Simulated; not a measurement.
**1T-ZrS2 bilayer (AA) in a perpendicular field**

What dipole does a perpendicular field induce in the 1T-ZrS2 bilayer (AA), and does the gap follow? A positive field points along +c.

Program: an electronic-structure code. Level of theory: plane-wave DFT, RPBE-D3(BJ), built-in PAW, in the first sound run; inputs show where later runs differ. Results are calculated unless marked as measured.

**1. The structure**

The cell holds 6 atoms: 4 S and 2 Zr. Cell: a = 3.680 Å, b = 3.680 Å, c = 27.302 Å, α = 90.0°, β = 90.0°, γ = 120.0°. Regions: layer 1: 1T-ZrS2, 3 atoms (2 S and 1 Zr); layer 2: 1T-ZrS2, 3 atoms (2 S and 1 Zr). Vacuum lies along c.

**2. Relaxing the slab**

The starting cell is a guess, so the in-plane lattice and the atoms are relaxed first, with the slab cut off from its images along the normal. The program lengthens the vector along the normal by itself, so c and the volume that it reports differ from the typed ones.

Contents of input.yaml:

```yaml
crystal:
  lattice:
    - [3.68, 0.0, 0.0]
    - [-1.84, 3.1869734859, 0.0]
    - [0.0, 0.0, 27.3016082603]
  atoms:
    - { symbol: S, position: [0.6666666667, 0.3333333333, 0.3296509097] }
    - { symbol: Zr, position: [0.0, 0.0, 0.3873545457] }
    - { symbol: S, position: [0.3333333333, 0.6666666667, 0.4450581817] }
    - { symbol: S, position: [0.6666666667, 0.3333333333, 0.5549418183] }
    - { symbol: Zr, position: [0.0, 0.0, 0.6126454543] }
    - { symbol: S, position: [0.3333333333, 0.6666666667, 0.6703490903] }
  periodic: [true, true, false]
kpoints:
  mp_grid: { grid: [12, 12, 1] }
hamiltonian:
  xc: rpbe
  dispersion: d3bj
scf:
  occupations: { method: fermi_dirac, width: 0.05 }
  convergence: { dr2_threshold: 1.0e-09 }
relax:
  f_tol: 0.004
  max_steps: 90
  cell: {}
output:
  write_potential: true
  write_density: true
  volumetric_format: npy
```

Command:

```sh
$ dft run input.yaml --threads 4 --pin off --max-ram 6144MiB --backend cpu --events-out ev --progress --plain --runs-dir out
```

Numbers of over 12 decimals in the logs are rounded to 6 here.

The program printed:

```text
Warning: crystal.periodic: the lattice vector that does not repeat stood 0.000° off the slab's normal, 27.302 Å along it as the deck builds it. The run solves the slab on a vector along the normal, 42.403 Å long, with every atom where it was (on the deck's vector they left 18.00 Å outside them, and the widest stretch free of ions among them is 3.00 Å). A fractional position that the run reports is one of the run's ce [...]
Warning: relax.cell: scf.convergence.dr2_threshold = 1e-9 eV is looser than the 1.61051307942e-10 eV advised for a relaxation that steers and ends on the stress (1e-10 eV for each atom of the cell: 6, times the square of relax.cell.stress_2d_tol = 0.05 N/m over 19.3 Å (the atoms' height at the walk's start and 5 Å past either face), 2.590e-2 GPa, over a crystal's default 0.05). What an SCF threshold leaves in a stress goes as its square root, and in the free energy as the threshold itself, and one threshold admits the most on a small cell: [figures from the program's tests cut] Set scf.convergence.dr2_threshold to 1.61051307942e-10 eV or tighter. [rest of the remark cut]
crystal.periodic: the lattice vector that does not repeat stood 0.000° off the slab's normal, 27.302 Å along it as the deck builds it. The run solves the slab on a vector along the normal, 42.403 Å long, with every atom where it was (on the deck's vector they left 18.00 Å outside them, and the widest stretch free of ions among them is 3.00 Å). A fractional position that the run reports is one of the run's cell, which [...]
Engine: dft, aarch64-unknown-linux-gnu
Pseudopotentials: kind: paw
Pseudopotential: S, paw, valence charge 6, recommended cutoff 420 eV (normal), S.paw
Pseudopotential: Zr, paw, valence charge 12, recommended cutoff 420 eV (normal), Zr.paw
Functional definition: RPBE
  parameter kappa = 0.804
  parameter beta = 0.066725
  exchange = rpbe_x(kappa = kappa, mu = beta*pi^2/3)
  correlation = pbe_c(beta = beta)
Crystal: 6 atoms, lattice volume = 497.308 Å³
Basis set: ecut = 420 eV, 9717 PW (Γ), exchange–correlation on 50×50×576 points (8 copies of the dense FFT grid, shifted against one another)
Bands: 30, of which v1, the nominal top of the filled ones, is band 24 counted from 1 (23 counted from 0)
Symmetry: 12 space group operations
Space group: P-3m1 (ITA 164), of the structure as read, at distance tolerance 7.9e-5 Å
k-points: 19 of 144
Non-local potential: S, projectors of the file, l = 0: 2, l = 1: 2, l = 2: 2
Non-local potential: Zr, projectors of the file, l = 0: 3, l = 1: 2, l = 2: 2, l = 3: 2
PAW form: soft (Blöchl's): semilocal exchange-correlation on the pseudo side does not see the compensation charge
PAW frozen core: S, regenerated for the run's functional, and the local potential with it (the file was generated under x = pbe(κ = 0.804, μ = 0.219515), c = pbe(β = 0.066725))
PAW frozen core: Zr, regenerated for the run's functional, and the local potential with it (the file was generated under x = pbe(κ = 0.804, μ = 0.219515), c = pbe(β = 0.066725))
PAW one-centre angular grid: S, 110 points (default); XC on 64 Gauss nodes
PAW one-centre angular grid: Zr, 590 points (default); XC on 64 Gauss nodes
Initial density: superposition of atomic densities (neutral atoms: chi_scale 0, normalization atom), corrected by the library's trained network
Initial wavefunctions: pseudopotential atomic-orbital guess
Functional: x = rpbe, c = pbe(β = 0.066725)
SCF iter   1: F=—  HF=-12021.472449 eV  |F-HF|=—  |Δ(HF+E_count)|=         —  Δρ=1.24e-3  dr2=2.49e-2  ethr=1.77e-3  ⟨swp⟩=10.3  Hψ=3603  notcnv=0
preconditioner: auto → Resta (q_TF=auto, 1.848 Å⁻¹)  ε∞=2.9  [insulator: Δε(μ)=0.808 eV  Ē_g=6.922 eV  σ=0.050 eV  W_gap=1.00  n_scr=24 (ndim 8)  ℏωp=9.4 eV  f_vac=0.696  D(μ)=0.00/eV (n_scr^D=0)  ε∞_Penn≈2.9  vacuum switching on, ρ_ref=3.5e-3 e/Å³]
SCF iter   2: F=—  HF=-12021.472888 eV  |F-HF|=—  |Δ(HF+E_count)|=   4.39e-4  Δρ=9.34e-4  dr2=1.60e-2  ethr=5.18e-5  ⟨swp⟩=3.3  Hψ=1270  notcnv=0  defer=11
SCF iter   3: F=—  HF=-12021.471837 eV  |F-HF|=—  |Δ(HF+E_count)|=   1.05e-3  Δρ=5.03e-4  dr2=1.71e-3  ethr=3.34e-5  ⟨swp⟩=2.2  Hψ=726  notcnv=0  defer=11
SCF iter   4: F=—  HF=-12021.473022 eV  |F-HF|=—  |Δ(HF+E_count)|=   1.18e-3  Δρ=1.95e-4  dr2=4.02e-4  ethr=3.55e-6  ⟨swp⟩=3.0  Hψ=1055  notcnv=0  defer=11
SCF iter   5: F=—  HF=-12021.473155 eV  |F-HF|=—  |Δ(HF+E_count)|=   1.34e-4  Δρ=6.02e-5  dr2=2.79e-5  ethr=8.38e-7  ⟨swp⟩=2.9  Hψ=1040  notcnv=0  defer=11
SCF iter   6: F=—  HF=-12021.473183 eV  |F-HF|=—  |Δ(HF+E_count)|=   2.81e-5  Δρ=1.79e-5  dr2=3.62e-6  ethr=5.81e-8  ⟨swp⟩=3.3  Hψ=1194  notcnv=0  defer=11
SCF iter   7: F=—  HF=-12021.473346 eV  |F-HF|=—  |Δ(HF+E_count)|=   1.63e-4  Δρ=6.76e-6  dr2=2.48e-7  ethr=7.54e-9  ⟨swp⟩=2.7  Hψ=1091  notcnv=0  defer=11
SCF iter   8: F=—  HF=-12021.473347 eV  |F-HF|=—  |Δ(HF+E_count)|=   9.39e-7  Δρ=1.46e-6  dr2=1.63e-8  ethr=5.18e-10  ⟨swp⟩=3.6  Hψ=1314  notcnv=0  defer=11
SCF iter   9: F=—  HF=-12021.473347 eV  |F-HF|=—  |Δ(HF+E_count)|=   4.72e-8  Δρ=4.68e-7  dr2=1.88e-9  ethr=3.39e-11  ⟨swp⟩=3.1  Hψ=1194  notcnv=0  defer=11
SCF iter  10: F=-12021.473347 eV  HF=-12021.473347 eV  |F-HF|=2.18e-11  |Δ(HF+E_count)|=   5.38e-9  Δρ=1.33e-7  dr2=1.30e-10  ethr=2.08e-12  ⟨swp⟩=11.3  Hψ=4485  notcnv=0
SCF 1 converged in 10 iterations: F = -12021.473347 eV  dr2 = 1.30e-10
  greatest PAW one-centre occupation: 0.995 electrons in one spin orbital (limit 2), on the Zr atom at site 4 (counted from 0), in its partial waves of l = 0
relax step   1: F+E_penalty+E_count = -12021.47334696 eV  Δ(F+E_penalty+E_count) = +0.000e0 eV  max|allowed force component| = 1.930e0 eV/Å  Δτ_max = 0.0000 Å  P = -19.038 N/m  Ω = 497.308 Å³  fix = [c, alpha, beta]  reactions: c +0.000 N/m  (10 SCF iters, accepted)
Crystal: 6 atoms, lattice volume = 473.495 Å³
Basis set: ecut = 420 eV, 9081 PW (Γ), exchange–correlation on 50×50×576 points (8 copies of the dense FFT grid, shifted against one another)
Initial density: handed on by an earlier stage of this run
Initial wavefunctions: those handed on with the density
iter 1 solved again at ethr=2.09e-3 eV; its pass at ethr=3.10e-3 eV (dr2=1.01e0 eV) is discarded
SCF iter   1: F=—  HF=-12022.629226 eV  |F-HF|=—  |Δ(HF+E_count)|=         —  Δρ=7.10e-3  dr2=1.03e0  ethr=2.09e-3  ⟨swp⟩=1.5  Hψ=4334  notcnv=0
preconditioner: auto → Resta (q_TF=auto, 1.863 Å⁻¹)  ε∞=2.7  [insulator: Δε(μ)=1.063 eV  Ē_g=7.339 eV  σ=0.050 eV  W_gap=1.00  n_scr=24 (ndim 8)  ℏωp=9.7 eV  f_vac=0.705  D(μ)=0.00/eV (n_scr^D=0)  ε∞_Penn≈2.7  vacuum switching on, ρ_ref=3.9e-3 e/Å³]
[...]
SCF 3 converged in 10 iterations: F = -12022.729151 eV  dr2 = 4.15e-10
relax step   3: F+E_penalty+E_count = -12022.72915111 eV  Δ(F+E_penalty+E_count) = -3.218e-1 eV  max|allowed force component| = 1.721e-1 eV/Å  Δτ_max = 0.1942 Å  P = -2.360 N/m  Ω = 446.673 Å³  energy of the carried Pulay correction = +1.361e-3 eV  fix = [c, alpha, beta]  reactions: c -0.000 N/m  (10 SCF iters, accepted)
[...]
relax step   4: F+E_penalty+E_count = -12022.85106828 eV  Δ(F+E_penalty+E_count) = -1.219e-1 eV  max|allowed force component| = 1.147e-1 eV/Å  Δτ_max = 0.1949 Å  P = -0.305 N/m  Ω = 432.882 Å³  energy of the carried Pulay correction = +1.758e-3 eV  fix = [c, alpha, beta]  reactions: c -0.000 N/m  (11 SCF iters, accepted)
[...]
relax step   5: F+E_penalty+E_count = -12022.87453214 eV  Δ(F+E_penalty+E_count) = -2.346e-2 eV  max|allowed force component| = 3.572e-1 eV/Å  Δτ_max = 0.1976 Å  P = -0.446 N/m  Ω = 430.428 Å³  energy of the carried Pulay correction = +1.830e-3 eV  fix = [c, alpha, beta]  reactions: c -0.000 N/m  (11 SCF iters, accepted)
[...]
relax step   6: F+E_penalty+E_count = -12022.89402838 eV  Δ(F+E_penalty+E_count) = -1.950e-2 eV  max|allowed force component| = 3.586e-2 eV/Å  Δτ_max = 0.0783 Å  P = -0.149 N/m  Ω = 433.432 Å³  energy of the carried Pulay correction = +1.742e-3 eV  fix = [c, alpha, beta]  reactions: c -0.000 N/m  (10 SCF iters, accepted)
[...]
relax step   7: F+E_penalty+E_count = -12022.89449139 eV  Δ(F+E_penalty+E_count) = -4.630e-4 eV  max|allowed force component| = 4.567e-3 eV/Å  Δτ_max = 0.0098 Å  P = -0.025 N/m  Ω = 432.395 Å³  energy of the carried Pulay correction = +1.772e-3 eV  fix = [c, alpha, beta]  reactions: c -0.000 N/m  (8 SCF iters, accepted)
[...]
relax step   8: F+E_penalty+E_count = -12022.89449473 eV  Δ(F+E_penalty+E_count) = -3.337e-6 eV  max|allowed force component| = 6.190e-4 eV/Å  Δτ_max = 0.0003 Å  P = +0.001 N/m  Ω = 432.344 Å³  energy of the carried Pulay correction = +1.774e-3 eV  fix = [c, alpha, beta]  reactions: c +0.000 N/m  (6 SCF iters, accepted)
Basis set: ecut = 420 eV, 8385 PW (Γ), exchange–correlation on 48×48×576 points (8 copies of the dense FFT grid, shifted against one another)
Initial wavefunctions: pseudopotential atomic-orbital guess (no wavefunctions were taken with the density)
iter 1 solved again at ethr=1.57e-7 eV; its pass at ethr=3.10e-3 eV (dr2=7.55e-5 eV) is discarded
SCF iter   1: F=—  HF=-12022.893032 eV  |F-HF|=—  |Δ(HF+E_count)|=         —  Δρ=5.86e-5  dr2=1.44e-6  ethr=1.57e-7  ⟨swp⟩=6.1  Hψ=6923  notcnv=0
preconditioner: auto → LDOS  [insulator: Δε(μ)=0.313 eV  Ē_g=7.780 eV  σ=0.050 eV  W_gap=0.91  n_scr=24 (ndim 8)  ℏωp=10.1 eV  f_vac=0.717  D(μ)=0.07/eV (n_scr^D=2)  ε∞_Penn≈2.7  β→1.0]
SCF iter   2: F=—  HF=-12022.892874 eV  |F-HF|=—  |Δ(HF+E_count)|=   1.58e-4  Δρ=5.41e-6  dr2=1.17e-7  ethr=3.01e-9  ⟨swp⟩=3.1  Hψ=1334  notcnv=0
SCF iter   3: F=—  HF=-12022.892874 eV  |F-HF|=—  |Δ(HF+E_count)|=   3.49e-8  Δρ=3.72e-6  dr2=3.31e-7  ethr=2.43e-10  ⟨swp⟩=3.6  Hψ=1392  notcnv=0
SCF iter   4: F=—  HF=-12022.892874 eV  |F-HF|=—  |Δ(HF+E_count)|=   4.81e-8  Δρ=2.03e-6  dr2=8.23e-8  ethr=2.43e-10  ⟨swp⟩=2.8  Hψ=1005  notcnv=0
SCF iter   5: F=—  HF=-12022.892874 eV  |F-HF|=—  |Δ(HF+E_count)|=   9.89e-9  Δρ=4.77e-7  dr2=3.70e-9  ethr=1.72e-10  ⟨swp⟩=2.3  Hψ=790  notcnv=0
SCF iter   6: F=—  HF=-12022.892874 eV  |F-HF|=—  |Δ(HF+E_count)|=  1.20e-10  Δρ=2.57e-7  dr2=1.09e-9  ethr=2.08e-12  ⟨swp⟩=16.0  Hψ=5327  notcnv=0
SCF iter   7: F=-12022.892874 eV  HF=-12022.892874 eV  |F-HF|=2.91e-11  |Δ(HF+E_count)|=  2.91e-11  Δρ=1.07e-7  dr2=6.42e-11  ethr=2.08e-12  ⟨swp⟩=9.1  Hψ=3509  notcnv=0
SCF 9 converged in 7 iterations: F = -12022.892874 eV  dr2 = 6.42e-11
relax step   9: F+E_penalty+E_count = -12022.89287385 eV  Δ(F+E_penalty+E_count) = +1.621e-3 eV  max|allowed force component| = 1.106e-3 eV/Å  Δτ_max = 0.0000 Å  P = -0.002 N/m  Ω = 432.344 Å³  fix = [c, alpha, beta]  reactions: c -0.000 N/m  stress off target by 2.27e-3 N/m on what of the cell is left free  SCF on the basis re-selected at this cell (its energy is not comparable with the rows above)  (7 SCF iters)
basis re-selected at this cell: Δ(F+E_penalty+E_count) = +1.621e-3 eV, ΔP = -0.003 N/m vs the last step (what re-selecting the basis moved, of the pressure what is left beyond the Pulay correction that the steps carried, after the strain that the cell walked since its last selection, with what the two solves' SCF thresholds leave and, on support functions, any second-order correction that the steps lacked; it is no measure of the basis error at this ecutwfc). The dense FFT grid was sized anew with the basis: this SCF ran on 24×24×288 points, the steps before it on 25×25×288, so part of this shift can come from that change (see relax.cell in the input reference). [rest of the remark cut]
SCF converged after 7 iterations
Free energy (F): -12022.892874 eV
Harris-Foulkes:  -12022.892874 eV  (|F-HF|=2.91e-11)
Internal energy: -12022.892076 eV  (E = F + TS)
E sigma→0 (E₀):  -12022.892475 eV
Entropy (-TS):   -0.000798 eV (-0.133 meV/atom)
Fermi energy:    -5.709829 eV
--- Per-component energies (eV) ---
  E_band       = -962.246267
  E_kinetic    = 1109.618995
  E_local      = -149914.530448  (includes V_loc(G=0)·N_el)
  E_nonlocal   = 267.078840
  E_hartree    = 74246.735578
  E_xc         = -720.775624
  E_vxc        = -741.406645  (∫ρ·V_xc dr)
  E_paw        = -8334.343231  (= ΣΔE_a)
  E_vpaw       = -176.477466  (= ΣTr[D̂ρ^β])
  E_aug_tail   = 0.000052  (compensation charges beyond the density's cutoff)
  E_ewald      = 71335.018676
  E_disp       = -11.393387  (pairwise vdW)
  E_core_change = -0.301527  (= ΣΔE_core)
  E_smearing   = -0.000798  (= −TS)
  E_closure    = -0.000000  (closes the sum)
  Σ components = -12022.892874   (vs F -12022.892874, Δ=0.00e0)
--- Forces (eV/Å), atoms counted from 1 ---
  atom   1  S     -0.00000000    -0.00000000    -0.00110560
  atom   2  Zr    -0.00000000     0.00000000     0.00058607
  atom   3  S     -0.00000000     0.00000000     0.00045849
  atom   4  S      0.00000000    -0.00000000    -0.00045849
  atom   5  Zr     0.00000000    -0.00000000    -0.00058607
  atom   6  S     -0.00000000     0.00000000     0.00110560
  max |Σ_I F_I| component: 3.70e-17 eV/Å
--- 2D stress c σ (N/m, compression-positive) ---
       -0.002274      -0.000000       0.000000
       -0.000000      -0.002274      -0.000000
        0.000000      -0.000000      -0.000000
  P = ½ c Tr σ = -0.0023 N/m
--- Band table (eV; the first three rows and the last of 19) ---
  k-point 0: bands = [... 20 lower, -6.1184, -6.1184, -5.8464, -5.8464, -4.3029, -4.3029, -4.2379, -4.2379, ... 2 higher]
  k-point 1: bands = [... 20 lower, -6.4099, -6.3804, -6.2852, -6.0797, -4.2864, -4.2303, -4.0085, -3.9400, ... 2 higher]
  k-point 2: bands = [... 20 lower, -7.0796, -6.8068, -6.4824, -6.3515, -4.5143, -4.4640, -3.4311, -3.4286, ... 2 higher]
  k-point 18: bands = [... 20 lower, -8.3088, -8.1435, -8.1435, -7.6361, -3.0790, -3.0790, -3.0726, -3.0021, ... 2 higher]
  the weakly bound empty levels are not read free of the cell's end (no_gap_told)
--- Relaxed structure (8 steps of the walk, 8 accepted, 1 SCFs on fresh bases) ---
  F+E_penalty+E_count = -12022.89287385 eV   max|allowed force component| = 1.106e-3 eV/Å   (the final SCF, on the basis selected at the relaxed cell)
  cell:  # Å, volume = 432.3439 Å³
    - [3.431231, 0, 0]
    - [-1.715616, 2.971533, 0]
    - [0, 0, 42.403217]
  atoms:
    - { symbol: S, position: [0.666667, 0.333333, 0.223286] }
    - { symbol: Zr, position: [0, 0, 0.259050] }
    - { symbol: S, position: [0.333333, 0.666667, 0.294714] }
    - { symbol: S, position: [0.666667, 0.333333, 0.349143] }
    - { symbol: Zr, position: [0, 0, 0.384807] }
    - { symbol: S, position: [0.333333, 0.666667, 0.420571] }
```

It took 97 s on 4 threads of Arm Neoverse N1, shared host; peak memory 0.96 GiB; 6.3 min of CPU time.

The steps of the relaxation:

```
step  energy less that of the first step (eV)  largest force component (eV/Å)  volume (Å³)
   1                                   0.0000                          1.9302       497.31
   2                                  -0.9340                          0.7286       473.50
   3                                  -1.2558                          0.1721       446.67
   4                                  -1.3777                          0.1147       432.88
   5                                  -1.4012                          0.3572       430.43
   6                                  -1.4207                          0.0359       433.43
   7                                  -1.4211                          0.0046       432.39
   8                                  -1.4211                          0.0006       432.34
  9*                                  -1.4195                          0.0011       432.34
```

Relaxation steps marked * repeat the geometry before them on a plane-wave basis chosen anew for their cell, so energy and pressure can jump there.

Forces are held to the 12 operations that the run works with; a distortion that breaks them can't arise in this run.

```
cell as run  before  after  change
      a (Å)   3.680  3.431  -6.8 %
      b (Å)   3.680  3.431  -6.8 %
```

The atoms that moved most (Å, along periodic axes as changes of fractional coordinates times the final cell, across vacuum about the mean position):

```
atom     dx     dy      dz  length
  S1  0.000  0.000   0.468   0.468
  S6  0.000  0.000  -0.468   0.468
 Zr2  0.000  0.000   0.409   0.409
 Zr5  0.000  0.000  -0.409   0.409
  S4  0.000  0.000  -0.346   0.346
  S3  0.000  0.000   0.346   0.346
```

Final coordinates:

```xyz
6
Lattice="3.4312 0.0000 0.0000 -1.7156 2.9715 0.0000 0.0000 0.0000 42.4032" Properties=species:S:1:pos:R:3
S     1.7156    0.9905    9.4681
Zr    0.0000    0.0000   10.9846
S     0.0000    1.9810   12.4968
S     1.7156    0.9905   14.8048
Zr    0.0000    0.0000   16.3171
S     0.0000    1.9810   17.8336
```

This step gave:

```yaml
energy_at_zero_smearing: -12022.8925 eV
```

The lattice constant a goes from 3.680 to 3.431 Å.

(Part 1 of 4 ends here.)

[Logs are printed without paths, hosts, clocks, repeated set-up lines and the standing remarks that a program may print on its own settings, such as how far it seeks lower states.]

[Hosts, paths, dates, database ids (printed as entryN), source tags and the programs' standing remarks are cut or masked in the printed files.]

[Maps of the electrostatic potential energy from the program leave out the sawtooth potential of an applied field or a dipole correction, so their vacuum need not be flat; planar profiles and work functions include it.]
